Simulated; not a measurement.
# Adsorbates on Ru(0001) at a quarter monolayer

Which adsorbates raise and which lower the work function of Ru(0001), and does electronegativity tell?

**Method.** Plane waves with PAW datasets (the program's set soft_2), PBE; unreconstructed slabs of 4 layers at the tabulated experimental lattice constant with the lower two held, one adsorbate in a 2×2 cell relaxed from the site named, 6×6 k-points (12×12 for the clean 1×1 cell), 18 Å of vacuum, dipole correction. The dipole per adsorbate is the change of the cell's dipole; electronegativities are Pauling's.

Results:

| system | starting site | electronegativity, adsorbate less metal | clean (eV) | covered (eV) | change (eV) | dipole per adsorbate (D) |
| --- | --- | --- | --- | --- | --- | --- |
| Cs/Ru(0001) | fcc | −1.41 | 5.05 | 1.62 | −3.43 | +2.31 |
| K/Ru(0001) | fcc | −1.38 | 5.05 | 1.67 | −3.38 | +2.27 |
| Na/Ru(0001) | fcc | −1.27 | 5.05 | 1.76 | −3.28 | +2.21 |
| Ca/Ru(0001) | fcc | −1.20 | 5.05 | 2.06 | −2.99 | +2.01 |
| Ba/Ru(0001) | fcc | −1.31 | 5.05 | 2.08 | −2.96 | +2.00 |
| Y/Ru(0001) | fcc | −0.98 | 5.05 | 2.20 | −2.84 | +1.92 |
| La/Ru(0001) | fcc | −1.10 | 5.05 | 2.31 | −2.74 | +1.85 |
| Li/Ru(0001) | fcc | −1.22 | 5.05 | 2.31 | −2.74 | +1.85 |
| Br/Ru(0001) | fcc | +0.76 | 5.05 | 4.49 | −0.55 | +0.33 |
| Cl/Ru(0001) | fcc | +0.96 | 5.05 | 4.81 | −0.23 | +0.11 |
| Se/Ru(0001) | fcc | +0.35 | 5.05 | 4.91 | −0.13 | +0.07 |
| Si/Ru(0001) | fcc | −0.30 | 5.05 | 4.95 | −0.09 | +0.06 |
| S/Ru(0001) | fcc | +0.38 | 5.05 | 5.24 | +0.19 | −0.14 |
| B/Ru(0001) | fcc | −0.16 | 5.05 | 5.31 | +0.26 | −0.18 |
| P/Ru(0001) | fcc | −0.01 | 5.05 | 5.35 | +0.31 | −0.20 |
| N/Ru(0001) | fcc | +0.84 | 5.05 | 5.37 | +0.32 | −0.23 |
| F/Ru(0001) | fcc | +1.78 | 5.05 | 5.60 | +0.56 | −0.41 |

**Reading.** The change runs from −3.43 eV (Cs/Ru(0001)) to +0.56 eV (F/Ru(0001)); falls of over 0.15 eV: 10, rises: 5, in between: 2. Over all rows it follows the electronegativity of the adsorbate closely (correlation 0.89); among the 9 adsorbates with an electronegativity over 1.8 alone the correlation is 0.17. Of the 6 adsorbates whose electronegativity passes the metal's by 0.25 or more, 3 raise it by over 0.15 eV. A positive dipole has its positive end outwards. Worked for Cs/Ru(0001): +2.31 D is +0.481 e·Å, one in 25.3 Å², and the Helmholtz step −180.95 V·Å × p/A is −3.44 eV against a change of −3.43 eV; what is left is a shift on the thin slab's other side.

**Limits.** One starting site was run; real layers may sit elsewhere, sink into the surface or rebuild it. Changes under about 0.15 eV are within the error of slabs this thin. The runs are without spin. The table is a selection: not every member that was run is listed.

Wall times in the study that this comes from, which may hold more runs than are used here (PBE, cutoff 420 eV), on shared hosts:

| run | formula | atoms | k-mesh | hardware | runs | wall time |
| --- | --- | --- | --- | --- | --- | --- |
| relaxation of atoms | Ru; Ru4Se | 4 to 5 | 12×12×1 | 4 threads of Arm Neoverse V2 | 3 | 7.6 to 17 s each |
| relaxation of atoms and DOS | CsRu16; Ru16Se | 17 | 6×6×1 | 4 threads of Arm Neoverse V2 | 2 | 1.9 to 2.2 min each |
| relaxation of atoms | Ru | 4 | 12×12×1 | 4 threads of AMD EPYC 7R43 (Zen 3) | 1 | 11 s |
| relaxation of atoms and DOS | KRu16 | 17 | 6×6×1 | 4 threads of AMD EPYC 7R43 (Zen 3) | 1 | 2.2 min |
| relaxation of atoms | Ru; LiRu4; Ru4Br | 4 to 5 | 12×12×1 | 4 threads of AMD EPYC 9R45 (Zen 5) | 5 | 2.6 to 4.5 s each |
| relaxation of atoms and DOS | NaRu16; LiRu16; Ru16Br | 17 | 6×6×1 | 4 threads of AMD EPYC 9R45 (Zen 5) | 3 | 23 to 33 s each |
| relaxation of atoms | Ru; Ru4F | 4 to 5 | 12×12×1 | 4 threads of Intel Xeon Platinum 8488C (Sapphire Rapids) | 3 | 5.2 to 11 s each |
| relaxation of atoms and DOS | CaRu16; Ru16F | 17 | 6×6×1 | 4 threads of Intel Xeon Platinum 8488C (Sapphire Rapids) | 2 | 48 to 84 s each |
| relaxation of atoms | various | 4 to 37 | 4×4×1 to 12×12×1 | 4 threads of Arm Neoverse V1 | 18 | 9 s to 24 min each |
| relaxation of atoms and DOS | various | 17 to 18 | 6×6×1 | 4 threads of Arm Neoverse V1 | 11 | 1.9 to 5.3 min each |
| relaxation of atoms | Ru; Ru4Cl | 4 to 5 | 12×12×1 | 4 threads of AMD EPYC 9R14 (Zen 4) | 2 | 4.7 to 7 s each |
| relaxation of atoms and DOS | Ru16Cl | 17 | 6×6×1 | 4 threads of AMD EPYC 9R14 (Zen 4) | 1 | 45 s |
